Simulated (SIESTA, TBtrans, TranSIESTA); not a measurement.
# Green-function transport: Bi chain with an O atom on top of one atom, part 2 of 5

Aim: the current through Bi chain with an O atom on top of one atom as the bias grows, with the potential solved under bias. The current runs along the third cell vector; the first and last atoms are layers of the leads.

SIESTA 5.4.2, TranSIESTA 5.4.2 and TBtrans 5.4.2; PBE, numerical atomic orbitals (DZP), PseudoDojo norm-conserving files converted to PSML; Green functions with half-infinite leads (the session's first sound run).

So far. Step 2 (One principal layer of the lead): SIESTA lists orbital radii in bohr. The longest on the lead's atoms, 7.03 bohr, is 3.72 Å, so two such orbitals overlap up to 7.43 Å; the nearest atoms of layers two apart are 11.60 Å apart. The projectors of the pseudopotentials let the Hamiltonian reach a little farther than the overlap. Step 3 (Self-consistent junction, 0 V): The open region is not held to a fixed charge; it ends 0.0037 electron under neutrality, which is small.

## 4. T(E) at 0 V

This step: PBE, numerical atomic orbitals (DZP), PseudoDojo norm-conserving files converted to PSML; open system by non-equilibrium Green functions (TBtrans 5.4.2).

T(E) comes from the Green function of the saved Hamiltonian with both leads attached, energy by energy.

File TBT.fdf:

```
TS.Voltage 0 eV
%block TBT.k
  1 0 0 0.0
  0 1 0 0.0
  0 0 1 0.0
%endblock TBT.k
%block TBT.Contour.line
  from -2.0125 eV to 2.0125 eV
  delta 0.025 eV
  method mid-rule
%endblock TBT.Contour.line
TBT.T.Bulk true
TBT.DOS.Gf true
TBT.T.Eig 3
TBT.Elecs.Eta 0.0001 eV
TBT.DOS.A true
TBT.Current.Orb true
%include DEV.fdf
```

Command:

```sh
$ OMP_NUM_THREADS=1 mpirun -n 4 tbtrans TBT.fdf > main.tbt0.out
```

Output:

```text
[set-up: chosen lines alone; mixer, timer, moment and ruler lines and repeats of a warning are left out throughout]
                           *  WELCOME TO TBtrans  *
reinit: Reading from file TBT.fdf
reinit: System Label: DEV
tbt: Number of transport k-points = 1
tbt: Electronic temperature (reference)             =  300.0000 K
tbt: No applied bias
tbt:           >> Electrodes <<
tbt: >> Left
tbt:   Chemical shift                               =    0.000000 eV
tbt:   Electronic temperature                       =  300.000000 K
tbt:   Electrode self-energy imaginary Eta          =  0.1000E-03 eV
tbt: >> Right
tbt:   Chemical shift                               =    0.000000 eV
tbt:   Electronic temperature                       =  300.000000 K
tbt:   Electrode self-energy imaginary Eta          =  0.1000E-03 eV
ts:              >> TBtrans contour <<
 Left principal cell is perfect!
 Right principal cell is perfect!
Region (6): [A]-device
  [ 4 -- 9 ]
  [ 1 -- 3 ]
  [ 4 -- 5 ]
  [ 10 -- 12 ]
  [ 8 -- 9 ]
Region (3): [TRI] device region
tbt: [memory] sum of electrode and sparse: 930.520 kB
tbt: Estimated file size of DEV.TBT.nc: 5.333 MB
[...]
Currents (ensure entire Fermi function window):
Left -> Right, V [V] / I [A]:  0.00000     V /  0.00000     A
Left -> Right, V [V] / P [W]:  0.00000     V /  0.00000     W
```

Run time: 1.5 s. Hardware: 4 MPI ranks of Arm Neoverse V1, shared host; peak memory 0.19 GiB.

Numbers from this step:

| Quantity | Value |
| --- | --- |
| transmission at the Fermi level | 1.648 |
| open channels of the lead | 2.999 |
| conductance | 1.646 G₀ |
| thermopower | -2.501 μV/K |

One spin. Transmission against energy, zero at the Fermi level:

| energy (eV) | transmission |
| --- | --- |
| -2.000 | 0.0884 |
| -1.900 | 0.0299 |
| -1.800 | 3.6e-4 |
| -1.700 | 0.0252 |
| -1.600 | 0.121 |
| -1.500 | 0.285 |
| -1.400 | 0.669 |
| -1.300 | 0.809 |
| -1.200 | 0.880 |
| -1.100 | 0.928 |
| -1.000 | 0.968 |
| -0.900 | 1.01 |
| -0.800 | 1.05 |
| -0.700 | 1.10 |
| -0.600 | 1.16 |
| -0.500 | 1.24 |
| -0.400 | 1.33 |
| -0.300 | 1.42 |
| -0.200 | 1.51 |
| -0.100 | 1.58 |
| 0.000 | 1.65 |
| 0.100 | 1.70 |
| 0.200 | 1.73 |
| 0.300 | 1.76 |
| 0.400 | 1.78 |
| 0.500 | 1.79 |
| 0.600 | 1.80 |
| 0.700 | 1.81 |
| 0.800 | 1.82 |
| 0.900 | 1.82 |
| 1.000 | 1.82 |
| 1.025 | 1.82 |
| 1.100 | 1.82 |
| 1.200 | 1.82 |
| 1.300 | 1.81 |
| 1.400 | 1.80 |
| 1.500 | 1.77 |
| 1.600 | 1.73 |
| 1.700 | 1.61 |
| 1.800 | 0.975 |
| 1.900 | 0.978 |
| 2.000 | 0.979 |

Mulliken DOS an atom, one spin over height of the atomic layer and energy from the Fermi level.

Values in states/eV, 22 rows by 5 columns, each cell a mean:
```
0.08 0.07 0.04 0.07 0.08
0.37 0.26 0.20 0.26 0.37
0.62 0.36 0.23 0.36 0.62
0.68 0.38 0.21 0.38 0.68
0.70 0.41 0.21 0.41 0.70
0.69 0.44 0.21 0.44 0.69
0.64 0.49 0.21 0.49 0.64
0.57 0.54 0.22 0.54 0.57
0.49 0.59 0.23 0.59 0.49
0.40 0.64 0.24 0.64 0.40
0.32 0.71 0.26 0.71 0.32
0.25 0.78 0.27 0.78 0.25
0.24 0.84 0.28 0.84 0.24
0.32 0.89 0.27 0.89 0.32
0.52 0.89 0.25 0.89 0.52
0.84 0.85 0.23 0.85 0.84
1.18 0.79 0.22 0.79 1.18
1.47 0.71 0.21 0.71 1.47
1.15 0.49 0.21 0.49 1.15
0.14 0.17 0.25 0.17 0.14
0.14 0.13 0.26 0.13 0.14
0.13 0.09 0.24 0.09 0.13
```
Columns: height of the atomic layer (Å) from 10.2 to 21.8; rows upwards: energy from the Fermi level (eV) from -2 to 2.

One spin. The open channels of the lead by energy, zero at the Fermi level:

| energy (eV) | open channels of the lead |
| --- | --- |
| -2.000 | 1.000 |
| -1.900 | 1.000 |
| -1.800 | 1.000 |
| -1.700 | 1.000 |
| -1.600 | 1.000 |
| -1.500 | 1.000 |
| -1.400 | 3.00 |
| -1.300 | 3.00 |
| -1.200 | 3.00 |
| -1.100 | 3.00 |
| -1.000 | 3.00 |
| -0.900 | 3.00 |
| -0.800 | 3.00 |
| -0.700 | 3.00 |
| -0.600 | 3.00 |
| -0.500 | 3.00 |
| -0.400 | 3.00 |
| -0.300 | 3.00 |
| -0.200 | 3.00 |
| -0.100 | 3.00 |
| 0.000 | 3.00 |
| 0.100 | 3.00 |
| 0.200 | 3.00 |
| 0.300 | 3.00 |
| 0.400 | 3.00 |
| 0.500 | 3.00 |
| 0.600 | 3.00 |
| 0.700 | 3.00 |
| 0.800 | 3.00 |
| 0.900 | 3.00 |
| 1.000 | 3.00 |
| 1.100 | 3.00 |
| 1.200 | 3.00 |
| 1.300 | 3.00 |
| 1.400 | 3.00 |
| 1.500 | 3.00 |
| 1.600 | 3.00 |
| 1.700 | 3.00 |
| 1.800 | 1.000 |
| 1.900 | 1.000 |
| 2.000 | 1.000 |

One spin; device region. The density of states, device by energy, zero at the Fermi level; read off at these points:

energy (eV), density of states, device (states/eV) and a bar:
```
    -2.00       0.85 ###
    -1.90       0.94 ####
    -1.80       1.02 ####
    -1.70       1.09 #####
    -1.60       1.12 #####
    -1.50       1.13 #####
    -1.40       3.74 #######################
    -1.30       4.78 ##############################
    -1.25       4.85 ##############################
    -1.20       4.82 ##############################
    -1.10       4.62 ############################
    -1.00       4.34 ###########################
    -0.90       4.04 #########################
    -0.80       3.74 #######################
    -0.70       3.46 #####################
    -0.60       3.22 ###################
    -0.50       3.01 ##################
    -0.40       2.85 #################
    -0.30       2.73 ################
    -0.20       2.65 ###############
    -0.10       2.60 ###############
     0.00       2.57 ###############
     0.10       2.56 ###############
     0.20       2.56 ###############
     0.30       2.58 ###############
     0.40       2.60 ###############
     0.50       2.62 ###############
     0.60       2.65 ###############
     0.70       2.67 ###############
     0.80       2.68 ###############
     0.90       2.69 ################
     1.00       2.68 ###############
     1.10       2.66 ###############
     1.20       2.64 ###############
     1.30       2.59 ###############
     1.40       2.54 ###############
     1.50       2.47 ##############
     1.60       2.39 ##############
     1.70       2.29 #############
     1.80       0.41 
     1.90       0.37 
     2.00       0.37
```

The eigenchannel transmission by energy, zero at the Fermi level:

| energy (eV) | channel 1 | channel 2 | channel 3 |
| --- | --- | --- | --- |
| -2.000 | 0.0884 | 1.4e-11 | 2.4e-12 |
| -1.900 | 0.0299 | 2.0e-11 | 1.4e-11 |
| -1.800 | 3.6e-4 | 5.8e-9 | 1.4e-11 |
| -1.700 | 0.0252 | 3.5e-10 | 1.3e-11 |
| -1.600 | 0.121 | 4.5e-10 | 1.3e-11 |
| -1.500 | 0.285 | 3.1e-9 | 4.4e-11 |
| -1.400 | 0.642 | 0.0261 | 9.8e-4 |
| -1.300 | 0.749 | 0.0595 | 7.4e-4 |
| -1.200 | 0.806 | 0.0739 | 6.7e-6 |
| -1.100 | 0.845 | 0.0819 | 9.9e-4 |
| -1.000 | 0.875 | 0.0874 | 0.00553 |
| -0.900 | 0.899 | 0.0918 | 0.0160 |
| -0.800 | 0.917 | 0.0958 | 0.0357 |
| -0.700 | 0.931 | 0.0997 | 0.0684 |
| -0.600 | 0.942 | 0.117 | 0.104 |
| -0.500 | 0.951 | 0.182 | 0.107 |
| -0.400 | 0.958 | 0.259 | 0.111 |
| -0.300 | 0.964 | 0.343 | 0.114 |
| -0.200 | 0.968 | 0.423 | 0.116 |
| -0.100 | 0.972 | 0.495 | 0.118 |
| 0.000 | 0.975 | 0.554 | 0.119 |
| 0.100 | 0.977 | 0.601 | 0.119 |
| 0.200 | 0.979 | 0.637 | 0.118 |
| 0.300 | 0.980 | 0.665 | 0.116 |
| 0.400 | 0.982 | 0.686 | 0.113 |
| 0.500 | 0.983 | 0.703 | 0.109 |
| 0.600 | 0.983 | 0.716 | 0.105 |
| 0.700 | 0.984 | 0.727 | 0.0994 |
| 0.800 | 0.984 | 0.737 | 0.0936 |
| 0.900 | 0.985 | 0.745 | 0.0874 |
| 1.000 | 0.985 | 0.753 | 0.0807 |
| 1.100 | 0.985 | 0.760 | 0.0735 |
| 1.200 | 0.985 | 0.764 | 0.0657 |
| 1.300 | 0.985 | 0.767 | 0.0574 |
| 1.400 | 0.985 | 0.764 | 0.0483 |
| 1.500 | 0.984 | 0.752 | 0.0382 |
| 1.600 | 0.983 | 0.719 | 0.0269 |
| 1.700 | 0.981 | 0.618 | 0.0141 |
| 1.800 | 0.975 | 1.4e-5 | 3.9e-8 |
| 1.900 | 0.978 | 1.1e-7 | 3.3e-10 |
| 2.000 | 0.979 | 5.7e-9 | 6.8e-11 |

The conductance is 1.65 G0. The largest eigenchannels at the Fermi level pass 0.97, 0.55 and 0.12. By hand: With G0 = 2e²/h = 77.48 µS, G = 1.65 × 77.48 µS = 128 µS, a resistance of 7.84 kΩ. Mott's formula S = −(π²k²T/3e) d ln T/dE has the factor 7.33 µV/K × eV at 300 K; T(−0.05 eV) = 1.618 and T(+0.05 eV) = 1.674 give a slope of 0.341 per eV and S ≈ -2.50 µV/K, against -2.50 from the full integral. The shot noise follows from the channels: F = ΣT(1 − T)/ΣT = 0.376 / 1.65 = 0.23.

## 5. The open system under bias, case first run, bias 0.2 V

This step: PBE, numerical atomic orbitals (DZP), PseudoDojo norm-conserving files converted to PSML; open system by non-equilibrium Green functions (TranSIESTA 5.4.2).

The lower lead's level is set to +0.1 eV and the upper one's to -0.1 eV. The run starts from the density of the voltage before, since a large jump in bias often fails to converge.

File DEV.fdf:

```
SystemLabel DEV
NumberOfAtoms 12
NumberOfSpecies 2
%block ChemicalSpeciesLabel
  1 83 Bi
  2 8 O
%endblock ChemicalSpeciesLabel
LatticeConstant 1.0 Ang
%block LatticeVectors
  9.000000 0.000000 0.000000
  0.000000 9.000000 0.000000
  0.000000 0.000000 31.900000
%endblock LatticeVectors
AtomicCoordinatesFormat Ang
%block AtomicCoordinatesAndAtomicSpecies
  4.500000 4.500000 1.450000 1
  4.500000 4.500000 4.350000 1
  4.500000 4.500000 7.250000 1
  4.500000 4.500000 10.150000 1
  4.500000 4.500000 13.050000 1
  4.500000 4.500000 15.950000 1
  6.332200 4.500000 15.950000 2
  4.500000 4.500000 18.850000 1
  4.500000 4.500000 21.750000 1
  4.500000 4.500000 24.650000 1
  4.500000 4.500000 27.550000 1
  4.500000 4.500000 30.450000 1
%endblock AtomicCoordinatesAndAtomicSpecies
XC.Functional GGA
XC.Authors PBE
PAO.BasisSize DZP
PAO.EnergyShift 0.01 Ry
PAO.SplitNorm 0.15
Mesh.Cutoff 300 Ry
ElectronicTemperature 300 K
Spin non-polarized
MaxSCFIterations 120
SCF.MustConverge true
SCF.DM.Tolerance 0.002
SCF.H.Tolerance 0.03 eV
TS.SCF.DM.Tolerance 0.0001
TS.SCF.H.Tolerance 3.675e-04 Ry
SCF.Mixer.Method Pulay
SCF.Mixer.Weight 0.1
SCF.Mixer.History 4
WriteMullikenPop 1
%block kgrid.MonkhorstPack
  1 0 0 0.0
  0 1 0 0.0
  0 0 5 0.0
%endblock kgrid.MonkhorstPack
%block TS.Elecs
  Left
  Right
%endblock TS.Elecs
%block TS.Elec.Left
  HS ELEC.TSHS
  DM-init bulk
  chemical-potential Left
  semi-inf-direction -A3
  electrode-position 1
  bulk true
  Eta 0.0001 eV
  Out-of-core true
  tbt.Out-of-core false
%endblock TS.Elec.Left
%block TS.Elec.Right
  HS ELEC.TSHS
  DM-init bulk
  chemical-potential Right
  semi-inf-direction +A3
  electrode-position end -1
  bulk true
  Eta 0.0001 eV
  Out-of-core true
  tbt.Out-of-core false
%endblock TS.Elec.Right
%block TS.ChemPots
  Left
  Right
%endblock TS.ChemPots
%block TS.ChemPot.Left
  mu V/2
  contour.eq
    begin
      C-Left
      T-Left
    end
%endblock TS.ChemPot.Left
%block TS.Contour.C-Left
  part circle
  from -50.0 eV + V/2 to -10 kT + V/2
  points 25
  method g-legendre
%endblock TS.Contour.C-Left
%block TS.Contour.T-Left
  part tail
  from prev to inf
  points 10
  method g-fermi
%endblock TS.Contour.T-Left
%block TS.ChemPot.Right
  mu -V/2
  contour.eq
    begin
      C-Right
      T-Right
    end
%endblock TS.ChemPot.Right
%block TS.Contour.C-Right
  part circle
  from -50.0 eV - V/2 to -10 kT - V/2
  points 25
  method g-legendre
%endblock TS.Contour.C-Right
%block TS.Contour.T-Right
  part tail
  from prev to inf
  points 10
  method g-fermi
%endblock TS.Contour.T-Right
TS.Elecs.Neglect.Principal true
TS.Contours.Eq.Pole 2.5 eV
%block TS.Contours.nEq
  neq
%endblock TS.Contours.nEq
%block TS.Contour.nEq.neq
  part line
  from -|V|/2 - 5 kT to |V|/2 + 5 kT
  delta 0.02 eV
  method mid-rule
%endblock TS.Contour.nEq.neq
SaveElectrostaticPotential true
DM.UseSaveDM true
SolutionMethod transiesta
TS.Voltage 0.2 eV
TS.SCF.dQ.Converge false
TS.Contours.nEq.Eta 0.005 eV
```

Command:

```sh
$ OMP_NUM_THREADS=1 mpirun -n 4 siesta DEV.fdf > main.scf0.2.out
```

Output:

```text
[set-up: chosen lines alone; mixer, timer, moment and ruler lines and repeats of a warning are left out throughout]
                           *  WELCOME TO SIESTA  *
reinit: Reading from file DEV.fdf
reinit: System Label: DEV
Semicore shell(s) with 10 electrons included in the valence for Bi
# WARNING: This information might be incomplete!
siesta: System type = chain
initatomlists: Number of atoms, orbitals, and projectors:     12   211   211
redata: Spin configuration                          = none
redata: Mesh Cutoff                                 =   300.0000 Ry
redata: Max. number of SCF Iter                     =      120
Total number of electrons:   171.000000
siesta: k-grid: Number of k-points = 3
ts: Voltage                                         =    0.2000 Volts
ts: Electronic temperature                          =  300.000000 K
ts: Solution method                                 =    BTD
ts:           >> Electrodes <<
ts: >> Left
ts:   Semi-infinite direction for electrode         = negative wrt. E3
ts:   Chemical shift                                =    0.100000 eV
ts:   Electronic temperature                        =  300.000000 K
ts:   Bulk H, S in electrode region                 =    T
ts: >> Right
ts:   Semi-infinite direction for electrode         = positive wrt. E3
ts:   Chemical shift                                =   -0.100000 eV
ts:   Electronic temperature                        =  300.000000 K
ts:   Bulk H, S in electrode region                 =    T
ts:            >> Residual contour <<
ts:    Number of poles                              =   16
ts:    Number of poles                              =   16
ts:          >> Equilibrium contour <<
ts:         >> non-Equilibrium contour <<
 Left principal cell is perfect!
 Right principal cell is perfect!
Attempting to read DM, EDM from TSDE file... Succeeded...
                     *  WELCOME TO TRANSIESTA  *
InitMesh: MESH = 96 x 96 x 360 = 3317760
InitMesh: Mesh cutoff (required, used) =   300.000   314.456 Ry
[...]
transiesta: Charge distribution, target =    171.00000
Total charge                  [Q]  :    170.99627
Device                        [D]  :     80.15437
Left                          [E1] :    44.11515
Left                 / device [C1] :     0.86338
Right                         [E2] :    44.11515
Right                / device [C2] :     0.86337
Other                         [O]  :      0.88485
Excess charge                [dQ]  : -3.72670E-03
ts-q:         D        E1        C1        E2        C2         dQ
ts-q:    80.169    44.115     0.891    44.115     0.833  0.889E-02
[...]
iscf     Eharris(eV)        E_KS(eV)     FreeEng(eV)     dDmax    Ef(eV) dHmax(eV)
ts-scf:    1   -28868.479377   -28868.623876   -28868.623876  0.046958 -4.096180  0.892884
ts-q:    80.128    44.115     0.850    44.115     0.872 -0.357E-01
ts-scf:    2   -28867.998081   -28868.434141   -28868.434141  0.039941 -4.096180  1.110266
ts-q:    80.174    44.115     0.872    44.115     0.855  0.166E-01
ts-scf:    3   -28869.006501   -28868.757419   -28868.757419  0.022302 -4.096180  0.155672
ts-q:    80.150    44.115     0.870    44.115     0.854 -0.108E-01
ts-scf:    4   -28868.487573   -28868.623751   -28868.623751  0.003484 -4.096180  0.067962
ts-q:    80.156    44.115     0.869    44.115     0.856 -0.325E-02
ts-scf:    5   -28868.704704   -28868.664123   -28868.664123  0.002437 -4.096180  0.027618
ts-q:    80.156    44.115     0.867    44.115     0.859 -0.339E-02
ts-scf:    6   -28868.666501   -28868.665324   -28868.665324  0.003279 -4.096180  0.009504
ts-q:    80.155    44.115     0.867    44.115     0.859 -0.365E-02
ts-scf:    7   -28868.663848   -28868.664591   -28868.664591  0.000297 -4.096180  0.006750
ts-q:    80.156    44.115     0.867    44.115     0.859 -0.347E-02
ts-scf:    8   -28868.665732   -28868.665160   -28868.665160  0.000483 -4.096180  0.004360
ts-q:    80.156    44.115     0.867    44.115     0.859 -0.360E-02
ts-scf:    9   -28868.664587   -28868.664871   -28868.664871  0.000470 -4.096180  0.001683
ts-q:    80.156    44.115     0.867    44.115     0.859 -0.357E-02
ts-scf:   10   -28868.665140   -28868.665009   -28868.665009  0.000103 -4.096180  0.000581
ts-q:    80.156    44.115     0.867    44.115     0.859 -0.355E-02
ts-scf:   11   -28868.665210   -28868.665109   -28868.665109  0.000015 -4.096180  0.000482
SCF Convergence by DM+H criterion
max |DM_out - DM_in|         :     0.0000149216
max |H_out - H_in|      (eV) :     0.0004820494
     Q(TS) - Q(dev)          :    -0.0035544012
SCF cycle converged after 11 iterations
[...]
siesta: E_KS(eV) =           -24979.6197
[...]
Max    6.011098    constrained
[...]
Max    6.011098    constrained
[...]
transiesta: Charge distribution, target =    171.00000
Total charge                  [Q]  :    170.99645
Device                        [D]  :     80.15561
Left                          [E1] :    44.11515
Left                 / device [C1] :     0.86703
Right                         [E2] :    44.11515
Right                / device [C2] :     0.85865
Other                         [O]  :      0.88485
Excess charge                [dQ]  : -3.55440E-03
[...]
siesta: Final energy (eV):
siesta:  Band Struct. =   -3495.626984
siesta:       Kinetic =   12003.693012
siesta:       Hartree =   15815.312594
siesta:         Edftu =       0.000000
siesta:       Eso     =       0.000000
siesta:    Ext. field =       0.000000
siesta:         Exch. =   -6180.875346
siesta:         Corr. =    -404.323190
siesta:     Bulk bias =       0.000000
siesta:   Exch.-corr. =   -6585.198536
siesta:  Ion-electron =  -43272.116957
siesta:       Ion-ion =   -2941.309791
siesta:       Ekinion =       0.000000
siesta: D3 dispersion =       0.000000
siesta:         Total =  -24979.619678
ts:         E-dN  =      -0.016646
ts:     Band Stru =   -1641.912464
ts:       Kinetic =    5626.918798
ts:      Ion-elec =  -40784.388173
ts:         Total =  -28868.665109
siesta:         Fermi =      -4.096180
siesta: Atomic forces (eV/Ang):
siesta:      1    0.000029   -0.000000   -0.089523
siesta:      2    0.001632    0.000000    0.001086
siesta:      3   -0.002365   -0.000000    0.006959
siesta:      4   -0.031939   -0.000000    0.512286
siesta:      5    0.034585    0.000000   -1.710023
siesta:      6   -6.011098    0.000000   -0.164646
siesta:      7    5.952404   -0.000000    0.079505
siesta:      8    0.075171    0.000000    1.827311
siesta:      9    0.019691    0.000000   -0.765993
siesta:     10   -0.045777    0.000000    0.384821
siesta:     11    0.001206    0.000000   -0.010379
siesta:     12    0.000028    0.000000   -0.096955
siesta: ----------------------------------------
siesta:    Tot   -0.006433    0.000000   -0.025551
[...]
WARNING: BASIS_ENTHALPY and BASIS_HARRIS_ENTHALPY files are deprecated. They will be removed in future releases.
[...]
Mulliken Atomic Populations:
Atom #   charge [q] valence [e]  Species
     1     0.000000   15.000000  Bi
     2    -0.000013   15.000013  Bi
     3     0.008921   14.991079  Bi
     4     0.005686   14.994314  Bi
     5     0.016209   14.983791  Bi
     6     0.374129   14.625871  Bi
     7    -0.445107    6.445107  O
     8     0.028167   14.971833  Bi
     9     0.002464   14.997536  Bi
    10     0.013122   14.986878  Bi
    11    -0.000023   15.000023  Bi
    12    -0.000000   15.000000  Bi
--------------------
 Total     0.003554
[...]
dhscf: Vacuum level (max, mean) =    0.882777    0.061201 eV
[...]
Job completed
Job completed
```

The job ended after 14 s (4 MPI ranks; peak memory 1.1 GiB).

Numbers from this step:

| Quantity | Value |
| --- | --- |
| excess charge of the open region | -0.00355 e |

Electrostatic, mean over the points within 1.5 Å of the atoms' projections. Table of potential energy less that at 0 V, bias 0.2 V by z:

| z (Å) | potential energy less that at 0 V, bias 0.2 V (eV) |
| --- | --- |
| 0 | 0.100 |
| 2 | 0.0962 |
| 4 | 0.0930 |
| 6 | 0.0922 |
| 8 | 0.0970 |
| 10 | 0.0585 |
| 12 | 0.0480 |
| 14 | 0.0573 |
| 16 | -5.1e-4 |
| 18 | -0.0578 |
| 20 | -0.0441 |
| 22 | -0.0553 |
| 24 | -0.0979 |
| 26 | -0.0925 |
| 28 | -0.0936 |
| 30 | -0.0969 |

The open region is not held to a fixed charge; it ends 0.0036 electron under neutrality, which is small. Over a third of the bias falls in the electrode layers or within 2 Å of them; a longer scattering region was not tried.

[end of part 2 of 5]

[Logs are printed without paths, hosts, clocks, repeated set-up lines and the standing remarks that a program may print on its own settings, such as how far it seeks lower states.]

[Hosts, paths, dates, database ids (printed as entryN), source tags and the programs' standing remarks are cut or masked in the printed files.]

[The hand estimate by Mott's formula is printed only where it lies within 25 % of the full integral.]
